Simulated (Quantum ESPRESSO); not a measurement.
# 2H-MoSe2, 1 layer, stepped through biaxial strain, part 3 of 7

What law, if any, do the results for 2H-MoSe2, 1 layer follow against biaxial strain?

Quantum ESPRESSO 7.5; plane-wave DFT, PBE, GBRV ultrasoft pseudopotentials.

So far. Step 2 (Variable-cell relaxation of the reference):  The last row is no step: it is a fresh SCF in the final cell with a new plane-wave basis, +0 meV from the row before. Step 3 (Relaxing the ions, -4 %): The relaxation lowers the energy by 14 meV an atom.

## (5) Potential by pp.x, -4 %

plot_num = 11 writes the bare and Hartree potential, from which vacuum levels or, in a crystal, the mean potential are read.

Contents of m0.pot.in:

```
&inputpp
  prefix = 'm0.scf'
  outdir = './out'
  filplot = 'm0.pot.dat'
  plot_num = 11
/
```

Started as:

```bash
OMP_NUM_THREADS=1 mpirun -n 4 pp.x -in m0.pot.in > m0.pot.out
```

Log:

```text
[banner, memory and clock lines left out]
Program POST-PROC v.7.5 starts

          URL

     ./out/m0.scf.save/

     IMPORTANT: XC functional enforced from input :
     Exchange-correlation= PBE
                           (   1   4   3   4   0   0   0)
     Any further DFT definition will be discarded
     Please, verify this is what you really want

     negative rho (up, down):  2.328E-03 0.000E+00

     Calling punch_plot, plot_num =  11
     Writing data to file  m0.pot.dat
     Message from routine chdens:
     namelist plot not found or invalid, exiting
```

Run time: 0.92 s. Hardware: 4 MPI ranks of Arm Neoverse V1, shared host; peak memory 0.09 GiB; 3.4 s of CPU time.

Numbers from this step:

| Item | Value |
| --- | --- |
| slope of the potential above | 8.91e-5 eV/Å |
| upper vacuum line continued to the top atoms, over the valence top | 5.144 eV |
| slope of the potential below | -7.46e-5 eV/Å |
| lower vacuum line continued to the bottom atoms, over the valence top | 5.144 eV |
| vacuum level at the upper face over the valence top of the mesh | 5.145 eV |
| vacuum level at the lower face over the valence top of the mesh | 5.145 eV |

Electrostatic potential energy of an electron; zero at the highest filled level of the SCF mesh. The potential energy, planar mean by z:

```tsv
z (Å)	potential energy, planar mean (eV)
0	5.14
1	5.14
2	5.14
3	5.14
4	5.14
5	5.11
6	4.58
7	-5.96
8	-10.2
9	-21.9
10	-6.61
11	-17.6
12	2.35
13	5.00
14	5.14
15	5.14
16	5.14
17	5.14
18	5.14
```

## (6) Band structure, -4 %

Bands along a path place the edges.

Contents of m0.bands.in:

```
&control
  prefix = 'm0.bands'
  outdir = './out'
  pseudo_dir = './pseudo'
  calculation = 'bands'
/
&system
  ibrav = 0
  nat = 3
  ntyp = 2
  ecutwfc = 40
  ecutrho = 200
  occupations = 'smearing'
  smearing = 'fd'
  degauss = 0.002
  nbnd = 19
/
&electrons
  conv_thr = 1e-07
  mixing_beta = 0.4
  electron_maxstep = 120
  mixing_mode = 'plain'
/
ATOMIC_SPECIES
  Se  78.9710  se_pbe_v1.uspp.F.UPF
  Mo  95.9500  mo_pbe_v1.uspp.F.UPF
CELL_PARAMETERS angstrom
  3.18560168544000 0.00000000000000 0.00000000000000
  -1.59280084224000 2.75881198560000 0.00000000000000
  0.00000000000000 0.00000000000000 18.53106367400000
ATOMIC_POSITIONS crystal
  Se  0.333333333300 0.666666666700 0.407298071600
  Mo  0.000000000000 0.000000000000 0.500000000000
  Se  0.333333333300 0.666666666700 0.592701928400
K_POINTS crystal_b
4
  0.0000000000 0.0000000000 0.0000000000 12
  0.5000000000 0.0000000000 0.0000000000 12
  0.3333333333 0.3333333333 0.0000000000 12
  0.0000000000 0.0000000000 0.0000000000 1
```

Started as:

```bash
cp -r out/m0.scf.save out/m0.bands.save
cp out/m0.scf.xml out/m0.bands.xml
OMP_NUM_THREADS=1 mpirun -n 4 pw.x -nk 4 -in m0.bands.in > m0.bands.out
```

Log:

```text
[banner, memory and clock lines left out]
Program PWSCF v.7.5 starts

          URL

     Atomic positions and unit cell read from directory:
     ./out/m0.bands.save/

     Message from routine setup:
     using ibrav=0 with symmetry is DISCOURAGED, use correct ibrav instead

     G-vector sticks info

     bravais-lattice index     =            0
     lattice parameter (alat)  =       6.0199  a.u.
     unit-cell volume          =    1099.0325 (a.u.)^3
     number of atoms/cell      =            3
     number of atomic types    =            2
     number of electrons       =        26.00
     number of Kohn-Sham states=           19
     kinetic-energy cutoff     =      40.0000  Ry
     charge density cutoff     =     200.0000  Ry
     Exchange-correlation= SLA  PW   PBE  PBE
                           (   1   4   3   4   0   0   0)

     celldm(1)=   6.019915  celldm(2)=   0.000000  celldm(3)=   0.000000
     celldm(4)=   0.000000  celldm(5)=   0.000000  celldm(6)=   0.000000

     crystal axes: (cart. coord. in units of alat)
               a(1) = (   1.000000   0.000000   0.000000 )
               a(2) = (  -0.500000   0.866025   0.000000 )
               a(3) = (   0.000000   0.000000   5.817131 )

     reciprocal axes: (cart. coord. in units 2 pi/alat)
               b(1) = (  1.000000  0.577350 -0.000000 )
               b(2) = (  0.000000  1.154701  0.000000 )
               b(3) = (  0.000000 -0.000000  0.171906 )

     PseudoPot. # 1 for Se read from file:
     ./pseudo/se_pbe_v1.uspp.F.UPF
     Pseudo is Ultrasoft + core correction, Zval =  6.0
     Generated by new atomic code, or converted to UPF format
     Using radial grid of  877 points,  6 beta functions with:
                l(1) =   0
                l(2) =   0
                l(3) =   1
                l(4) =   1
                l(5) =   2
                l(6) =   2
     Q(r) pseudized with  8 coefficients,  rinner =    1.300   1.300   1.300
                                                       1.300   1.300

     PseudoPot. # 2 for Mo read from file:
     ./pseudo/mo_pbe_v1.uspp.F.UPF
     Pseudo is Ultrasoft + core correction, Zval = 14.0
     Generated by new atomic code, or converted to UPF format
     Using radial grid of  889 points,  6 beta functions with:
                l(1) =   0
                l(2) =   0
                l(3) =   1
                l(4) =   1
                l(5) =   2
                l(6) =   2
     Q(r) pseudized with  6 coefficients,  rinner =    1.000   1.000   1.000
                                                       1.000   1.000

     atomic species   valence    mass     pseudopotential
     Se                6.00    78.97100     Se( 1.00)
     Mo               14.00    95.95000     Mo( 1.00)

     12 Sym. Ops. (no inversion) found

   Cartesian axes

     site n.     atom                  positions (alat units)
         1        Se     tau(   1) = (   0.0000000   0.5773503   2.3693064  )
         2        Mo     tau(   2) = (   0.0000000   0.0000000   2.9085657  )
         3        Se     tau(   3) = (   0.0000000   0.5773503   3.4478250  )

     number of k points=    37  Fermi-Dirac smearing, width (Ry)=  0.0020
                       cart. coord. in units 2pi/alat
        k(    1) = (   0.0000000   0.0000000   0.0000000), wk =   0.0540541
        k(    2) = (   0.0416667   0.0240563   0.0000000), wk =   0.0540541
        k(    3) = (   0.0833333   0.0481125   0.0000000), wk =   0.0540541
        k(    4) = (   0.1250000   0.0721688   0.0000000), wk =   0.0540541
        k(    5) = (   0.1666667   0.0962250   0.0000000), wk =   0.0540541
        k(    6) = (   0.2083333   0.1202813   0.0000000), wk =   0.0540541
        k(    7) = (   0.2500000   0.1443376   0.0000000), wk =   0.0540541
        k(    8) = (   0.2916667   0.1683938   0.0000000), wk =   0.0540541
        k(    9) = (   0.3333333   0.1924501   0.0000000), wk =   0.0540541
        k(   10) = (   0.3750000   0.2165064   0.0000000), wk =   0.0540541
        k(   11) = (   0.4166667   0.2405626   0.0000000), wk =   0.0540541
        k(   12) = (   0.4583333   0.2646189   0.0000000), wk =   0.0540541
        k(   13) = (   0.5000000   0.2886751   0.0000000), wk =   0.0540541
        k(   14) = (   0.4861111   0.3127314   0.0000000), wk =   0.0540541
        k(   15) = (   0.4722222   0.3367877   0.0000000), wk =   0.0540541
        k(   16) = (   0.4583333   0.3608439   0.0000000), wk =   0.0540541
        k(   17) = (   0.4444444   0.3849002   0.0000000), wk =   0.0540541
        k(   18) = (   0.4305556   0.4089564   0.0000000), wk =   0.0540541
        k(   19) = (   0.4166667   0.4330127   0.0000000), wk =   0.0540541
        k(   20) = (   0.4027778   0.4570690   0.0000000), wk =   0.0540541
        k(   21) = (   0.3888889   0.4811252   0.0000000), wk =   0.0540541
        k(   22) = (   0.3750000   0.5051815   0.0000000), wk =   0.0540541
        k(   23) = (   0.3611111   0.5292377   0.0000000), wk =   0.0540541
        k(   24) = (   0.3472222   0.5532940   0.0000000), wk =   0.0540541
        k(   25) = (   0.3333333   0.5773503   0.0000000), wk =   0.0540541
        k(   26) = (   0.3055556   0.5292377   0.0000000), wk =   0.0540541
        k(   27) = (   0.2777778   0.4811252   0.0000000), wk =   0.0540541
        k(   28) = (   0.2500000   0.4330127   0.0000000), wk =   0.0540541
        k(   29) = (   0.2222222   0.3849002   0.0000000), wk =   0.0540541
        k(   30) = (   0.1944444   0.3367877   0.0000000), wk =   0.0540541
        k(   31) = (   0.1666667   0.2886751   0.0000000), wk =   0.0540541
        k(   32) = (   0.1388889   0.2405626   0.0000000), wk =   0.0540541
        k(   33) = (   0.1111111   0.1924501   0.0000000), wk =   0.0540541
        k(   34) = (   0.0833333   0.1443376   0.0000000), wk =   0.0540541
        k(   35) = (   0.0555556   0.0962250   0.0000000), wk =   0.0540541
        k(   36) = (   0.0277778   0.0481125   0.0000000), wk =   0.0540541
        k(   37) = (   0.0000000   0.0000000   0.0000000), wk =   0.0540541

     Dense  grid:    52579 G-vectors     FFT dimensions: (  27,  27, 160)

     Smooth grid:    37461 G-vectors     FFT dimensions: (  25,  25, 144)

     The potential is recalculated from file :
     ./out/m0.bands.save/charge-density

     negative rho (up, down):  2.328E-03 0.000E+00
     Starting wfcs are   21 randomized atomic wfcs

     Band Structure Calculation
     Davidson diagonalization with overlap

     ethr =  3.85E-10,  avg # of iterations = 59.6

     End of band structure calculation

          k = 0.0000 0.0000 0.0000 (  4619 PWs)   bands (ev):

   -60.1938 -34.4151 -34.1041 -34.1041 -14.0054 -13.0642  -5.1401  -1.7660
[...]
4.0534   5.0971   5.4818

          k = 0.1667 0.0962 0.0000 (  4673 PWs)   bands (ev):

   -60.1846 -34.3960 -34.1960 -34.1251 -13.5807 -12.8093  -4.6440  -2.3880
    -2.2640  -0.8870  -0.8492  -0.5004  -0.2164   2.5797   3.0873   3.3892
     4.2082   5.3309   5.7248

          k = 0.2083 0.1203 0.0000 (  4675 PWs)   bands (ev):

   -60.1802 -34.3868 -34.2397 -34.1352 -13.3576 -12.6759  -4.4284  -2.6822
    -2.6732  -1.0862  -0.7453  -0.6816  -0.3175   2.3248   3.1083   3.1883
     4.3535   5.6235   6.0281

          k = 0.2500 0.1443 0.0000 (  4670 PWs)   bands (ev):

   -60.1754 -34.3769 -34.2864 -34.1460 -13.1015 -12.5237  -4.2601  -3.0586
    -3.0227  -1.3171  -1.0096  -0.4621  -0.4582   2.2303   3.0144   3.2444
     4.4759   5.9725   6.3847

          k = 0.2917 0.1684 0.0000 (  4686 PWs)   bands (ev):

   -60.1707 -34.3670 -34.3327 -34.1568 -12.8240 -12.3604  -4.2655  -3.3968
    -3.3095  -1.5290  -1.2425  -0.5785  -0.2481   2.2765   2.8869   3.4476
     4.5702   6.3715   6.7814

          k = 0.3333 0.1925 0.0000 (  4702 PWs)   bands (ev):

   -60.1663 -34.3756 -34.3577 -34.1669 -12.5411 -12.1965  -4.5160  -3.7762
    -3.3664  -1.7124  -1.4223  -0.6150  -0.0604   2.4203   2.8175   3.6719
     4.6374   6.8052   7.1893

          k = 0.3750 0.2165 0.0000 (  4700 PWs)   bands (ev):

   -60.1624 -34.4122 -34.3497 -34.1755 -12.2739 -12.0449  -4.8629  -4.1236
    -3.3618  -1.8609  -1.5491  -0.5488   0.0850   2.6198   2.8047   3.8784
     4.6816   7.2096   7.4227

          k = 0.4167 0.2406 0.0000 (  4702 PWs)   bands (ev):

   -60.1595 -34.4401 -34.3436 -34.1820 -12.0492 -11.9205  -5.1777  -4.4025
    -3.3697  -1.9698  -1.6310  -0.4203   0.1823   2.8306   2.8353   4.0378
     4.7083   6.7996   7.6721

          k = 0.4583 0.2646 0.0000 (  4694 PWs)   bands (ev):

   -60.1577 -34.4576 -34.3398 -34.1862 -11.8971 -11.8381  -5.3933  -4.5832
    -3.3857  -2.0363  -1.6764  -0.3011   0.2356   2.8652   3.0147   4.1348
     4.7222   6.3823   7.8802

          k = 0.5000 0.2887 0.0000 (  4696 PWs)   bands (ev):

   -60.1570 -34.4636 -34.3385 -34.1876 -11.8429 -11.8092  -5.4700  -4.6458
    -3.3933  -2.0586  -1.6909  -0.2534   0.2523   2.8806   3.0880   4.1668
     4.7265   6.2238   7.9428

          k = 0.4861 0.3127 0.0000 (  4698 PWs)   bands (ev):

   -60.1570 -34.4627 -34.3383 -34.1893 -11.8384 -11.8060  -5.4586  -4.6448
    -3.3879  -2.0845  -1.6809  -0.3195   0.2656   2.8712   3.1078   4.1882
     4.6625   6.2324   8.0314

          k = 0.4722 0.3368 0.0000 (  4710 PWs)   bands (ev):

   -60.1568 -34.4602 -34.3379 -34.1945 -11.8252 -11.7963  -5.4246  -4.6420
    -3.3721  -2.1522  -1.6594  -0.4963   0.2909   2.8496   3.1584   4.2503
     4.4920   6.2578   8.2667

          k = 0.4583 0.3608 0.0000 (  4710 PWs)   bands (ev):

   -60.1564 -34.4559 -34.3372 -34.2029 -11.8036 -11.7806  -5.3684  -4.6386
    -3.3472  -2.2441  -1.6394  -0.7504   0.3132   2.8234   3.2262   4.2542
     4.3527   6.2991   8.4797

          k = 0.4444 0.3849 0.0000 (  4704 PWs)   bands (ev):

   -60.1560 -34.4501 -34.3363 -34.2143 -11.7747 -11.7597  -5.2907  -4.6364
    -3.3156  -2.3461  -1.6284  -1.0565   0.3313   2.7942   3.3028   3.9989
     4.4771   6.3561   8.6841

          k = 0.4306 0.4090 0.0000 (  4720 PWs)   bands (ev):

   -60.1555 -34.4428 -34.3352 -34.2282 -11.7398 -11.7345  -5.1925  -4.6376
    -3.2807  -2.4468  -1.6297  -1.3940   0.3496   2.7607   3.3838   3.7450
     4.6220   6.4290   8.7808

          k = 0.4167 0.4330 0.0000 (  4736 PWs)   bands (ev):

   -60.1549 -34.4340 -34.3340 -34.2442 -11.7064 -11.7005  -5.0751  -4.6445
    -3.2475  -2.5369  -1.7439  -1.6442   0.3729   2.7212   3.4665   3.5115
     4.7754   6.5181   8.8782

          k = 0.4028 0.4571 0.0000 (  4732 PWs)   bands (ev):

   -60.1543 -34.4240 -34.3328 -34.2616 -11.6769 -11.6589  -4.9404  -4.6585
    -3.2240  -2.6092  -2.0870  -1.6714   0.4043   2.6748   3.3088   3.5491
     4.9265   6.6240   8.9512

          k = 0.3889 0.4811 0.0000 (  4742 PWs)   bands (ev):

   -60.1537 -34.4129 -34.3316 -34.2799 -11.6480 -11.6176  -4.7908  -4.6796
    -3.2254  -2.6592  -2.3982  -1.7091   0.4445   2.6230   3.1431   3.6294
     5.0653   6.7463   8.5994

          k = 0.3750 0.5052 0.0000 (  4738 PWs)   bands (ev):

   -60.1532 -34.4009 -34.3305 -34.2982 -11.6216 -11.5795  -4.7056  -4.6307
    -3.2816  -2.6862  -2.6375  -1.7535   0.4908   2.5696   3.0172   3.7036
     5.1829   6.8846   8.2372

          k = 0.3611 0.5292 0.0000 (  4744 PWs)   bands (ev):

   -60.1528 -34.3887 -34.3297 -34.3155 -11.6001 -11.5478  -4.7319  -4.4683
    -3.4155  -2.7680  -2.6940  -1.7980   0.5365   2.5216   2.9311   3.7662
     5.2717   7.0375   7.9047

          k = 0.3472 0.5533 0.0000 (  4750 PWs)   bands (ev):

   -60.1525 -34.3777 -34.3300 -34.3291 -11.5857 -11.5262  -4.7525  -4.3259
    -3.5759  -2.8144  -2.6906  -1.8331   0.5719   2.4876   2.8824   3.8098
     5.3266   7.2026   7.6221

          k = 0.3333 0.5774 0.0000 (  4752 PWs)   bands (ev):

   -60.1524 -34.3723 -34.3365 -34.3289 -11.5805 -11.5182  -4.7608  -4.2615
    -3.6535  -2.8236  -2.6870  -1.8474   0.5858   2.4753   2.8673   3.8261
     5.3449   7.3390   7.4440

          k = 0.3056 0.5292 0.0000 (  4744 PWs)   bands (ev):

   -60.1529 -34.3856 -34.3299 -34.3177 -11.6045 -11.5564  -4.7165  -4.4279
    -3.4116  -2.8052  -2.7143  -1.7770   0.5238   2.5154   2.9156   3.7554
     5.2769   7.1654   7.7982

          k = 0.2778 0.4811 0.0000 (  4732 PWs)   bands (ev):

   -60.1544 -34.3976 -34.3330 -34.2875 -11.6814 -11.6808  -4.5884  -4.5629
    -3.0644  -2.7837  -2.7123  -1.5784   0.3673   2.5501   3.0226   3.5813
     5.1052   7.2506   8.2176

          k = 0.2500 0.4330 0.0000 (  4714 PWs)   bands (ev):

   -60.1570 -34.3970 -34.3385 -34.2564 -11.8945 -11.8080  -4.5941  -4.2866
    -2.9800  -2.8420  -2.3600  -1.3083   0.1983   2.4361   3.1248   3.4078
     4.8998   7.5541   8.2152

          k = 0.2222 0.3849 0.0000 (  4696 PWs)   bands (ev):

   -60.1608 -34.3821 -34.3463 -34.2264 -12.1780 -11.9753  -4.4541  -3.8981
    -3.0577  -2.8435  -1.9076  -1.0192   0.0803   2.2012   3.1590   3.2503
     4.7338   7.5102   7.8704

          k = 0.1944 0.3368 0.0000 (  4680 PWs)   bands (ev):

   -60.1655 -34.3561 -34.3536 -34.1987 -12.5029 -12.1670  -4.2368  -3.4393
    -3.1805  -2.7467  -1.4721  -0.7490   0.0033   2.0093   3.0841   3.1019
     4.6358   6.9242   7.3139

          k = 0.1667 0.2887 0.0000 (  4682 PWs)   bands (ev):

   -60.1709 -34.3673 -34.3141 -34.1739 -12.8389 -12.3660  -4.1144  -3.1843
    -3.0217  -2.4659  -1.0927  -0.5255  -0.1013   1.9840   2.9654   2.9983
     4.5662   6.3791   6.7896

          k = 0.1389 0.2406 0.0000 (  4676 PWs)   bands (ev):

   -60.1765 -34.3790 -34.2676 -34.1527 -13.1601 -12.5574  -4.2460  -2.9090
    -2.7307  -1.9625  -0.8392  -0.3650  -0.2253   2.1294   2.9225   2.9863
     4.4688   5.9065   6.3189

          k = 0.1111 0.1925 0.0000 (  4680 PWs)   bands (ev):

   -60.1819 -34.3904 -34.2189 -34.1352 -13.4467 -12.7288  -4.4993  -2.4863
    -2.4779  -1.3956  -0.8389  -0.2707  -0.2342   2.3984   2.9379   3.1761
     4.3212   5.5131   5.9153

          k = 0.0833 0.1443 0.0000 (  4650 PWs)   bands (ev):

   -60.1868 -34.4005 -34.1735 -34.1215 -13.6835 -12.8709  -4.7546  -2.2271
    -2.0461  -0.9999  -0.8929  -0.2329  -0.1814   2.7903   3.0847   3.4513
     4.1379   5.2014   5.5902

          k = 0.0556 0.0962 0.0000 (  4658 PWs)   bands (ev):

   -60.1905 -34.4084 -34.1366 -34.1119 -13.8600 -12.9769  -4.9615  -1.9974
    -1.6632  -1.1608  -0.5277  -0.2331  -0.1638   3.2715   3.3530   3.7061
     3.9561   4.9701   5.3522

          k = 0.0278 0.0481 0.0000 (  4627 PWs)   bands (ev):

   -60.1929 -34.4134 -34.1125 -34.1061 -13.9687 -13.0422  -5.0944  -1.8290
    -1.3999  -1.2683  -0.3215  -0.2485  -0.1693   3.6413   3.7254   3.8214
     3.8765   4.8149   5.2057

          k = 0.0000 0.0000 0.0000 (  4619 PWs)   bands (ev):

   -60.1938 -34.4151 -34.1041 -34.1041 -14.0054 -13.0642  -5.1401  -1.7660
    -1.3055  -1.3055  -0.2571  -0.2571  -0.1740   3.7716   3.7716   3.9354
     3.9354   4.7498   5.1554

     XML data file, pseudopotentials, collected wavefunctions

                                        0.00s GPU  (     600 calls)
```

The job ended after 20 s (4 MPI ranks; peak memory 0.29 GiB; 81 s of CPU time).

This step gave:

```
valence top, on the run's zero : 0.5858 eV
```

Band numbers count within the set of bands kept for display. Electronic bands along the path, in eV, zero at the highest filled level of the SCF mesh; v1 is the highest filled band, c1 the lowest empty one:

```tsv
point	v4	v3	v2	v1	c1	c2	c3	c4
Γ	-1.89	-0.84	-0.84	-0.76	3.19	3.19	3.35	3.35
halfway	-1.90	-1.60	-1.05	-1.04	1.64	2.43	2.66	3.89
M	-2.64	-2.28	-0.84	-0.33	2.29	2.50	3.58	4.14
halfway	-3.12	-2.33	-2.23	-0.21	2.14	2.88	2.93	4.19
K	-3.41	-3.27	-2.43	0.00	1.89	2.28	3.24	4.76
halfway	-3.05	-1.68	-1.11	-0.69	1.40	2.38	2.41	3.98
Γ	-1.89	-0.84	-0.84	-0.76	3.19	3.19	3.35	3.35
```

Along this path the valence top lies at K and the conduction bottom between K and Γ.

[end of part 3 of 7]

[Logs are printed without paths, hosts, clocks, repeated set-up lines and the standing remarks that a program may print on its own settings, such as how far it seeks lower states.]

[Hosts, paths, dates, database ids (printed as entryN), source tags and the programs' standing remarks are cut or masked in the printed files.]

[Maps of the electrostatic potential energy from the unnamed code leave out the sawtooth potential of an applied field or a dipole correction, so their vacuum need not be flat; planar profiles and work functions include it.]
